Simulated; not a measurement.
# Quasiparticle gap of PtSSe/PtSSe (1T bilayer)

Wanted: the fundamental gap of PtSSe/PtSSe (1T bilayer) with a many-body correction, and what it costs.

Main program and level: unnamed code; PBEsol, then G0W0 on it, plane waves, PAW.

### Step 1. Starting point

The cell holds 6 atoms: 2 Pt, 2 S and 2 Se. Its edges and angles: a = 3.660 Å, b = 3.660 Å, c = 43.400 Å, α = 90.0°, β = 90.0°, γ = 120.0°. Regions: layer 1 (PtSSe), 3 atoms (1 Pt, 1 S and 1 Se); layer 2 (PtSSe), 3 atoms (1 Pt, 1 S and 1 Se). Vacuum lies along c.

The start is a generated structure, not a measured one. At the settings of the band run the largest force is still 0.08 eV/Å. Spin-orbit coupling is left out unless a step names it. The Coulomb interaction is cut off across the vacuum.

### Step 2. Relaxing the structure

A relaxation at this level of theory: leftover forces would pass straight into the levels.

This step: DFT, PBEsol-D3(BJ), plane waves, PAW; PAW set soft_1.

Contents of input.yaml:

```yaml
crystal:
  lattice:
    - [3.66, 0.0, 0.0]
    - [-1.83, 3.1696529779, 0.0]
    - [0.0, 0.0, 43.4]
  atoms:
    - { symbol: Pt, position: [0.0, 0.0, 0.4359447004] }
    - { symbol: S, position: [0.3333333333, 0.6666666667, 0.465437788] }
    - { symbol: Se, position: [0.6666666667, 0.3333333333, 0.4064516129] }
    - { symbol: Pt, position: [0.6666666667, 0.3333333333, 0.5640552996] }
    - { symbol: S, position: [0.3333333333, 0.6666666667, 0.534562212] }
    - { symbol: Se, position: [0.0, 0.0, 0.5935483871] }
  periodic: [true, true, false]
kpoints:
  mp_grid: { grid: [6, 6, 1] }
hamiltonian:
  xc: pbesol
  dispersion: d3bj
  pseudopotentials: { kind: paw, paw: { folder: soft_1 }, xc_functional: pbe }
scf:
  occupations: { method: fermi_dirac, width: 0.02 }
relax:
  f_tol: 0.01
  max_steps: 100
  cell: {}
output:
  write_density: true
  write_potential: true
  elf: true
  volumetric_format: npy
```

On the command line:

```
$ dft run input.yaml --threads 8 --pin off --max-ram 17510MiB --backend cpu --events-out ev --progress --plain --runs-dir out
```

Numbers of over 12 decimals in the logs are rounded to 6 here.

Output:

```text
Engine: dft, aarch64-unknown-linux-gnu
Pseudopotentials: kind: paw
Pseudopotential: Pt, paw, valence charge 18, recommended cutoff 420 eV (normal), soft_1/Pt.paw
Pseudopotential: S, paw, valence charge 6, recommended cutoff 420 eV (normal), soft_1/S.paw
Pseudopotential: Se, paw, valence charge 16, recommended cutoff 420 eV (normal), soft_1/Se.paw
Functional definition: PBEsol
  exchange = pbesol_x
  correlation = pbesol_c
Crystal: 6 atoms, lattice volume = 503.480 Å³
Basis set: ecut = 420 eV, 9769 PW (Γ), exchange–correlation on 50×50×600 points (8 copies of the dense FFT grid, shifted against one another)
Bands: 48, of which v1, the nominal top of the filled ones, is band 40 counted from 1 (39 counted from 0)
Symmetry: 12 space group operations
Space group: P-3m1 (ITA 164), of the structure as read, at distance tolerance 8.0e-5 Å
k-points: 7 of 36
Non-local potential: Pt, projectors of the file, l = 0: 3, l = 1: 2, l = 2: 2, l = 3: 1
Non-local potential: S, projectors of the file, l = 0: 2, l = 1: 2, l = 2: 1
Non-local potential: Se, projectors of the file, l = 0: 2, l = 1: 2, l = 2: 3, l = 3: 1
PAW form: soft (Blöchl's): semilocal exchange-correlation on the pseudo side does not see the compensation charge
PAW frozen core: Pt, regenerated for the run's functional, and the local potential with it (the file was generated under x = pbe(κ = 0.804, μ = 0.219515), c = pbe(β = 0.066725))
PAW frozen core: S, regenerated for the run's functional, and the local potential with it (the file was generated under x = pbe(κ = 0.804, μ = 0.219515), c = pbe(β = 0.066725))
PAW frozen core: Se, regenerated for the run's functional, and the local potential with it (the file was generated under x = pbe(κ = 0.804, μ = 0.219515), c = pbe(β = 0.066725))
PAW one-centre angular grid: Pt, 590 points (default); XC on 64 Gauss nodes
PAW one-centre angular grid: S, 110 points (default); XC on 64 Gauss nodes
PAW one-centre angular grid: Se, 590 points (default); XC on 64 Gauss nodes
Initial density: superposition of atomic densities (neutral atoms: chi_scale 0, normalization atom)
Initial wavefunctions: pseudopotential atomic-orbital guess
Functional: x = pbesol(κ = 0.804, μ = 0.123457), c = pbesol(β = 0.046)
SCF iter   1: F=—  HF=-37394.782541 eV  |F-HF|=—  |Δ(HF+E_count)|=         —  Δρ=4.35e-2  dr2=1.16e1  ethr=3.10e-3  ⟨swp⟩=17.3  Hψ=2269  notcnv=0
preconditioner: auto → Resta (q_TF=auto, 2.008 Å⁻¹)  ε∞=2.5  [insulator: Δε(μ)=1.376 eV  Ē_g=8.938 eV  σ=0.020 eV  W_gap=1.00  n_scr=56 (ndim 8)  ℏωp=11.0 eV  f_vac=0.727  D(μ)=0.00/eV (n_scr^D=0)  ε∞_Penn≈2.5  vacuum switching on, ρ_ref=5.8e-3 e/Å³]
SCF iter   2: F=—  HF=-37393.914164 eV  |F-HF|=—  |Δ(HF+E_count)|=   8.68e-1  Δρ=2.64e-2  dr2=8.51e0  ethr=3.10e-3  ⟨swp⟩=4.4  Hψ=943  notcnv=0  defer=28
SCF iter   3: F=—  HF=-37392.707260 eV  |F-HF|=—  |Δ(HF+E_count)|=    1.21e0  Δρ=1.04e-2  dr2=9.86e-1  ethr=3.10e-3  ⟨swp⟩=4.0  Hψ=696  notcnv=0  defer=18
SCF iter   4: F=—  HF=-37392.631887 eV  |F-HF|=—  |Δ(HF+E_count)|=   7.54e-2  Δρ=7.23e-3  dr2=2.30e-1  ethr=1.23e-3  ⟨swp⟩=3.4  Hψ=571  notcnv=0  defer=22
SCF iter   5: F=—  HF=-37392.614336 eV  |F-HF|=—  |Δ(HF+E_count)|=   1.76e-2  Δρ=3.17e-3  dr2=1.05e-1  ethr=2.87e-4  ⟨swp⟩=2.4  Hψ=481  notcnv=0  defer=22
SCF iter   6: F=—  HF=-37392.604247 eV  |F-HF|=—  |Δ(HF+E_count)|=   1.01e-2  Δρ=6.29e-4  dr2=5.04e-3  ethr=1.31e-4  ⟨swp⟩=3.0  Hψ=463  notcnv=0  defer=22
SCF iter   7: F=—  HF=-37392.604931 eV  |F-HF|=—  |Δ(HF+E_count)|=   6.85e-4  Δρ=1.85e-4  dr2=3.19e-4  ethr=6.30e-6  ⟨swp⟩=3.0  Hψ=619  notcnv=0  defer=22
SCF iter   8: F=—  HF=-37392.604937 eV  |F-HF|=—  |Δ(HF+E_count)|=   5.76e-6  Δρ=8.07e-5  dr2=4.76e-5  ethr=3.99e-7  ⟨swp⟩=3.3  Hψ=694  notcnv=0  defer=22
SCF iter   9: F=—  HF=-37392.604874 eV  |F-HF|=—  |Δ(HF+E_count)|=   6.31e-5  Δρ=5.00e-5  dr2=1.84e-5  ethr=5.95e-8  ⟨swp⟩=3.0  Hψ=671  notcnv=0  defer=22
SCF iter  10: F=—  HF=-37392.604869 eV  |F-HF|=—  |Δ(HF+E_count)|=   4.71e-6  Δρ=1.34e-5  dr2=2.61e-6  ethr=2.30e-8  ⟨swp⟩=3.1  Hψ=629  notcnv=0  defer=22
SCF iter  11: F=-37392.604869 eV  HF=-37392.604869 eV  |F-HF|=6.34e-8  |Δ(HF+E_count)|=   2.54e-7  Δρ=2.23e-6  dr2=9.25e-8  ethr=1.25e-10  ⟨swp⟩=14.0  Hψ=3560  notcnv=0
SCF 1 converged in 11 iterations: F = -37392.604869 eV  dr2 = 9.25e-8
  greatest PAW one-centre occupation: 1.000 electrons in one spin orbital (limit 2), on the Pt atom at site 3 (counted from 0), in its partial waves of l = 0
relax step   1: F+E_penalty+E_count = -37392.60486879 eV  Δ(F+E_penalty+E_count) = +0.000e0 eV  max|allowed force component| = 1.268e0 eV/Å  Δτ_max = 0.0000 Å  P = -6.445 N/m  Ω = 503.480 Å³  fix = [c, alpha, beta]  reactions: c +0.000 N/m  (11 SCF iters, dr2 threshold 1.00e-7 eV, accepted)
[...]
relax step   2: F+E_penalty+E_count = -37392.79980084 eV  Δ(F+E_penalty+E_count) = -1.949e-1 eV  max|allowed force component| = 3.890e-1 eV/Å  Δτ_max = 0.1945 Å  P = +1.008 N/m  Ω = 488.242 Å³  energy of the carried Pulay correction = +9.268e-4 eV  fix = [c, alpha, beta]  reactions: c +0.000 N/m  (8 SCF iters, dr2 threshold 6.00e-7 eV, accepted)
[...]
relax step   3: F+E_penalty+E_count = -37392.81916240 eV  Δ(F+E_penalty+E_count) = -1.936e-2 eV  max|allowed force component| = 2.940e-2 eV/Å  Δτ_max = 0.0446 Å  P = -0.313 N/m  Ω = 486.109 Å³  energy of the carried Pulay correction = +1.059e-3 eV  fix = [c, alpha, beta]  reactions: c +0.000 N/m  (7 SCF iters, dr2 threshold 6.00e-7 eV, accepted)
[...]
relax step   4: F+E_penalty+E_count = -37392.81998104 eV  Δ(F+E_penalty+E_count) = -8.186e-4 eV  max|allowed force component| = 1.245e-2 eV/Å  Δτ_max = 0.0061 Å  P = -0.027 N/m  Ω = 484.190 Å³  energy of the carried Pulay correction = +1.178e-3 eV  fix = [c, alpha, beta]  reactions: c +0.000 N/m  (7 SCF iters, dr2 threshold 7.48e-8 eV, accepted)
[...]
relax step   5: F+E_penalty+E_count = -37392.82003795 eV  Δ(F+E_penalty+E_count) = -5.691e-5 eV  max|allowed force component| = 8.392e-3 eV/Å  Δτ_max = 0.0135 Å  P = -0.049 N/m  Ω = 483.907 Å³  energy of the carried Pulay correction = +1.196e-3 eV  fix = [c, alpha, beta]  reactions: c +0.000 N/m  (9 SCF iters, dr2 threshold 9.69e-9 eV, accepted)
[...]
relax step   6: F+E_penalty+E_count = -37392.81879343 eV  Δ(F+E_penalty+E_count) = +1.245e-3 eV  max|allowed force component| = 8.146e-3 eV/Å  Δτ_max = 0.0000 Å  P = -0.046 N/m  Ω = 483.907 Å³  fix = [c, alpha, beta]  reactions: c +0.000 N/m  stress off target by 4.61e-2 N/m on what of the cell is left free  SCF on the basis re-selected at this cell (its energy is not comparable with the rows above)  (8 SCF iters)
basis re-selected at this cell: Δ(F+E_penalty+E_count) = +1.245e-3 eV, ΔP = +0.002 N/m vs the last step (what re-selecting the basis moved, of the pressure what is left beyond the Pulay correction that the steps carried, after the strain that the cell walked since its last selection, with what the two solves' SCF thresholds leave and, on support functions, any second-order correction that the steps lacked; it is no measure of the basis error at this ecutwfc). The dense FFT grid was sized anew with the basis: this SCF ran on 24×24×300 points, the steps before it on 25×25×300, so part of this shift can come from that change (see relax.cell in the input reference). [rest of the remark cut]
WARN: The output density's exchange-correlation potential varies sharply where the density is thin. Do not read a vacuum level from v_tot or v_xc, or from such a field of the output density. On a cell that repeats whose density bears no net charge and no dipole along the vacuum's axis use v_es (v_loc + v_h of the components); under efield.dipole_correction with no amplitude use v_es + v_field, which holds any externa [...]
SCF converged after 8 iterations
Free energy (F): -37392.818793 eV
Harris-Foulkes:  -37392.818793 eV  (|F-HF|=4.37e-11)
Internal energy: -37392.818793 eV  (E = F + TS)
E sigma→0 (E₀):  -37392.818793 eV
Fermi energy:    -4.567412 eV
--- Per-component energies (eV) ---
  E_band       = -2642.591250
  E_kinetic    = 1625.230449
  E_local      = -375818.712972  (includes V_loc(G=0)·N_el)
  E_nonlocal   = -222.200732
  E_hartree    = 186849.704191
  E_xc         = -806.954018
  E_vxc        = -887.296368  (∫ρ·V_xc dr)
  E_paw        = -24049.084377  (= ΣΔE_a)
  E_vpaw       = -1039.021025  (= ΣTr[D̂ρ^β])
  E_aug_tail   = 0.001482  (compensation charges beyond the density's cutoff)
  E_ewald      = 175028.142279
  E_disp       = -1.659959  (pairwise vdW)
  E_core_change = 2.714865  (= ΣΔE_core)
  E_smearing   = -0.000000  (= −TS)
  E_closure    = 0.000000  (closes the sum)
  Σ components = -37392.818793   (vs F -37392.818793, Δ=0.00e0)
--- Forces (eV/Å), atoms counted from 1 ---
  atom   1  Pt     0.00000000     0.00000000    -0.00012692
  atom   2  S     -0.00000000     0.00000000    -0.00296099
  atom   3  Se     0.00000000    -0.00000000     0.00814631
  atom   4  Pt     0.00000000    -0.00000000     0.00012692
  atom   5  S      0.00000000    -0.00000000     0.00296099
  atom   6  Se    -0.00000000     0.00000000    -0.00814631
  max |Σ_I F_I| component: 4.63e-18 eV/Å
--- 2D stress c σ (N/m, compression-positive) ---
       -0.046144      -0.000000      -0.000000
       -0.000000      -0.046144      -0.000000
        0.000000       0.000000       0.000000
  P = ½ c Tr σ = -0.0461 N/m
--- Band table (eV; the first three rows and the last of 7) ---
  k-point 0: bands = [... 36 lower, -5.8008, -5.7193, -5.7193, -5.5889, -2.4890, -2.4890, -2.3725, -2.3725, ... 4 higher]
  k-point 1: bands = [... 36 lower, -5.9250, -5.8029, -5.7279, -5.0745, -3.8902, -3.6824, -2.8565, -2.7404, ... 4 higher]
  k-point 2: bands = [... 36 lower, -6.5453, -6.4864, -6.4387, -5.8943, -3.8209, -3.4044, -2.9204, -2.7881, ... 4 higher]
  k-point 6: bands = [... 36 lower, -6.6778, -6.6778, -6.6502, -6.1308, -4.0823, -3.7738, -3.4372, -3.4372, ... 4 higher]
  ° read free of the cell's end (the report's vacuum.weakly_bound_levels)
--- Relaxed structure (5 steps of the walk, 5 accepted, 1 SCFs on fresh bases) ---
  F+E_penalty+E_count = -37392.81879343 eV   max|allowed force component| = 8.146e-3 eV/Å   (the final SCF, on the basis selected at the relaxed cell)
  cell:  # Å, volume = 483.9068 Å³
    - [3.588151, 0.0, 0.0]
    - [-1.794075, 3.107430, 0.0]
    - [0.0, 0.0, 43.4]
  atoms:
    - { symbol: Pt, position: [0, 0, 0.434245] }
    - { symbol: S, position: [0.333333, 0.666667, 0.461858] }
    - { symbol: Se, position: [0.666667, 0.333333, 0.403364] }
    - { symbol: Pt, position: [0.666667, 0.333333, 0.565755] }
    - { symbol: S, position: [0.333333, 0.666667, 0.538142] }
    - { symbol: Se, position: [0, 0, 0.596636] }
```

The job ended after 12 s (8 threads of Arm Neoverse V1, shared host; peak memory 1.2 GiB).

The steps of the relaxation:

| step | energy less that of the first step (eV) | largest force component (eV/Å) | volume (Å³) |
| --- | --- | --- | --- |
| 1 | 0.0000 | 1.2676 | 503.48 |
| 2 | -0.1949 | 0.3890 | 488.24 |
| 3 | -0.2143 | 0.0294 | 486.11 |
| 4 | -0.2151 | 0.0124 | 484.19 |
| 5 | -0.2152 | 0.0084 | 483.91 |
| 6* | -0.2139 | 0.0081 | 483.91 |

Relaxation steps marked * repeat the geometry before them on a plane-wave basis chosen anew for their cell, so energy and pressure can jump there.

The run keeps the 12 symmetry operations that it works with, so distortions that break them were not tested.

| cell as run | before | after | change |
| --- | --- | --- | --- |
| a (Å) | 3.660 | 3.588 | -2.0 % |
| b (Å) | 3.660 | 3.588 | -2.0 % |

The atoms that moved most (Å, along periodic axes as changes of fractional coordinates times the final cell, across vacuum about the mean position):

| atom | dx | dy | dz | length |
| --- | --- | --- | --- | --- |
| S2 | 0.000 | 0.000 | -0.155 | 0.155 |
| S5 | 0.000 | 0.000 | 0.155 | 0.155 |
| Se6 | 0.000 | 0.000 | 0.134 | 0.134 |
| Se3 | 0.000 | 0.000 | -0.134 | 0.134 |
| Pt4 | 0.000 | 0.000 | 0.074 | 0.074 |
| Pt1 | 0.000 | 0.000 | -0.074 | 0.074 |

The relaxed structure:

```xyz
6
Lattice="3.5882 0.0000 0.0000 -1.7941 3.1074 0.0000 0.0000 0.0000 43.4000" Properties=species:S:1:pos:R:3
Pt    0.0000    0.0000   18.8462
S     0.0000    2.0716   20.0446
Se    1.7941    1.0358   17.5060
Pt    1.7941    1.0358   24.5538
S     0.0000    2.0716   23.3554
Se    0.0000    0.0000   25.8940
```

### Step 3. The PBEsol band structure

Levels along a band path, at the cheap level, show where the edges lie and whether the meshes to come will hold them.

This step: DFT, PBEsol, plane waves, PAW; PAW set soft_1.

The cell differs from the one that the last finished run ended in (c 43.400 → 40.000 Å).

Contents of input.yaml:

```yaml
crystal:
  lattice:
    - [3.5881508399, 0.0, 0.0]
    - [-1.7940754199, 3.10742978, 0.0]
    - [0.0, 0.0, 40.0]
  atoms:
    - { symbol: Pt, position: [0.0, 0.0, 0.4286556576] }
    - { symbol: S, position: [0.3333333333, 0.6666666667, 0.4586162139] }
    - { symbol: Se, position: [0.6666666667, 0.3333333333, 0.3951504528] }
    - { symbol: Pt, position: [0.6666666667, 0.3333333333, 0.5713443424] }
    - { symbol: S, position: [0.3333333333, 0.6666666667, 0.5413837861] }
    - { symbol: Se, position: [0.0, 0.0, 0.6048495472] }
  periodic: [true, true, false]
kpoints:
  mp_grid: { grid: [6, 6, 1] }
  band_path:
    path:
      - [0, 0, 0]
      - [0.5, 0, 0]
      - [0.3333333333333, 0.3333333333333, 0]
      - [0, 0, 0]
    npoints: 10
hamiltonian:
  xc: pbesol
  pseudopotentials: { kind: paw, paw: { folder: soft_1 }, xc_functional: pbe }
scf:
  occupations: { method: fermi_dirac, width: 0.02 }
  n_extra_bands: 6
output:
  eigenvalues: true
  forces: true
  stress: true
  write_density: true
  write_potential: true
  elf: true
  volumetric_format: npy
```

Output:

```text
[...]
Crystal: 6 atoms, lattice volume = 445.997 Å³
Basis set: ecut = 420 eV, 8575 PW (Γ), exchange–correlation on 48×48×540 points (8 copies of the dense FFT grid, shifted against one another)
Bands: 46, of which v1, the nominal top of the filled ones, is band 40 counted from 1 (39 counted from 0)
Symmetry: 12 space group operations
[...]
k-points: 7 of 36
[...]
SCF iter   1: F=—  HF=-37393.376650 eV  |F-HF|=—  |Δ(HF+E_count)|=         —  Δρ=4.64e-2  dr2=1.12e1  ethr=3.10e-3  ⟨swp⟩=16.7  Hψ=2083  notcnv=0
[...]
SCF iter  11: F=-37391.158822 eV  HF=-37391.158822 eV  |F-HF|=3.81e-9  |Δ(HF+E_count)|=   8.68e-8  Δρ=1.01e-6  dr2=1.43e-8  ethr=1.25e-10  ⟨swp⟩=28.3  Hψ=3470  notcnv=0
SCF 1 converged in 11 iterations: F = -37391.158822 eV  dr2 = 1.43e-8
[...]
NSCF: frozen V_eff on 31 k-points
[...]
SCF converged after 11 iterations
Free energy (F): -37391.158822 eV
[...]
Internal energy: -37391.158822 eV  (E = F + TS)
E sigma→0 (E₀):  -37391.158822 eV
Fermi energy:    -4.567478 eV
[...]
--- Forces (eV/Å), atoms counted from 1 ---
  atom   1  Pt     0.00000000     0.00000000    -0.07680230
  atom   2  S      0.00000000    -0.00000000    -0.04301278
  atom   3  Se    -0.00000000     0.00000000    -0.05876285
  atom   4  Pt     0.00000000    -0.00000000     0.07680230
  atom   5  S     -0.00000000     0.00000000     0.04301278
  atom   6  Se     0.00000000    -0.00000000     0.05876285
  max |Σ_I F_I| component: 2.08e-17 eV/Å
--- 2D stress c σ (N/m, compression-positive) ---
        2.415011      -0.000000       0.000000
       -0.000000       2.415011       0.000000
        0.000000       0.000000       0.000000
  P = ½ c Tr σ = 2.4150 N/m
--- Band table (eV; the first three rows and the last of 7) ---
  k-point 0: bands = [... 36 lower, -5.8009, -5.7194, -5.7194, -5.5889, -2.4891, -2.4891, -2.3726, -2.3726, ... 2 higher]
  k-point 1: bands = [... 36 lower, -5.9251, -5.8030, -5.7280, -5.0745, -3.8903, -3.6824, -2.8566, -2.7404, ... 2 higher]
  k-point 2: bands = [... 36 lower, -6.5453, -6.4865, -6.4388, -5.8944, -3.8210, -3.4045, -2.9204, -2.7882, ... 2 higher]
  k-point 6: bands = [... 36 lower, -6.6779, -6.6779, -6.6503, -6.1309, -4.0824, -3.7738, -3.4373, -3.4373, ... 2 higher]
```

It took 4.7 s on 8 threads; peak memory 1.2 GiB; 34 s of CPU time.

This step gave:

```
filled bands                    : 40
gap                             : 0.7919 eV
valence top at                  : k = (0.100, 0.100, 0.000)
conduction bottom at            : k = (0.250, 0.000, 0.000)
least direct gap                : 1.012 eV
cell height                     : 40 Å
thickness between outer atoms   : 8.388 Å
ionisation potential (top face) : 5.037 eV
electron affinity (top face)    : 4.245 eV
```

The gap is indirect, with the least direct gap 0.22 eV higher.

Electronic bands along the path, in eV, zero at the top of the highest nominally filled band:

| point | band 37 | band 38 | band 39 | band 40 | band 41 | band 42 | band 43 | band 44 |
| --- | --- | --- | --- | --- | --- | --- | --- | --- |
| Γ | -0.76 | -0.68 | -0.68 | -0.55 | 2.55 | 2.55 | 2.66 | 2.66 |
| halfway | -1.14 | -1.02 | -0.95 | -0.39 | 0.79 | 1.23 | 2.07 | 2.19 |
| M | -2.55 | -2.53 | -2.36 | -1.71 | 2.00 | 2.21 | 2.25 | 2.39 |
| halfway | -2.06 | -1.86 | -1.62 | -1.20 | 1.32 | 1.56 | 1.88 | 1.99 |
| K | -1.64 | -1.64 | -1.61 | -1.09 | 0.95 | 1.26 | 1.60 | 1.60 |
| halfway | -1.39 | -1.23 | -0.85 | -0.25 | 1.21 | 1.22 | 1.39 | 1.68 |
| Γ | -0.76 | -0.68 | -0.68 | -0.55 | 2.55 | 2.55 | 2.66 | 2.66 |

ELF in the ca plane at fractional y = 0.000, with atoms of Pt and Se within 0.2 Å of it. It is the smooth field of the valence electrons, not physical close to the nuclei.

Ten even steps from '0' (0.00) to '9' (0.89), each cell a mean:
```
12466664310000000000257436999741000000000000
23345543321000011111247878997521000000000000
55533334553100245543235677764200000000000000
77642246776300467763333332110000000000000000
77642246777301478864333211000000000000000000
66542235665200356653233454431000000000000000
44334433332000123322236788886310000000000000
12356653210000000001257657998631000000000000
13566665310000000000256215999742000000000000
```
Columns run along c (16.0 Å, from fractional 0.39 to 0.79 of the cell), rows up along a (3.6 Å). Atoms in or near the plane, at fractional coordinates: Pt at (0.43, 0.00), Se at (0.60, 0.00).

Electrostatic potential energy in the ca plane at fractional y = 0.000, with atoms of Pt and Se within 0.2 Å of it. With pseudopotentials it is smooth inside the atoms' cores, unlike the true potential.

Values in eV, 5 rows by 16 columns, each cell a mean:
```
  0   0   0   0   0   0  -1  -6 -42 -31  -2   0   0  -1  -5 -17
  0   0   0   0   0   0  -2  -6 -11  -8  -3   0  -1  -5  -7  -9
  0   0   0   0   0   0  -3 -10  -4  -6  -5   0  -2  -8 -12  -5
  0   0   0   0   0   0  -1  -5 -19 -13  -2   0  -1  -4  -6 -13
  0   0   0   0   0   0  -1  -7 -46 -36  -2   0   0  -1  -5 -14
```
Columns run along c (16.0 Å, from fractional 0.21 to 0.61 of the cell; values clipped at the 3rd and 97th percentile), rows up along a (3.6 Å). Atoms in or near the plane, at fractional coordinates: Pt at (0.43, 0.00), Se at (0.60, 0.00).

(Continued in part 2 of 2.)

[Paths, hosts, dates, memory and timing lines, banners, echoed tables and standing remarks are left out of the program output.]

[Logs are printed without paths, hosts, clocks, repeated set-up lines and the standing remarks that a program may print on its own settings, such as how far it seeks lower states.]

[Runs of the session that timed out or met a known fault of the program may be left out.]

[Cells called generated may have been cut or substituted from an entry of the Crystallography Open Database or the Materials Project.]

[Hosts, paths, dates, database ids (printed as entryN), source tags and the programs' standing remarks are cut or masked in the printed files.]
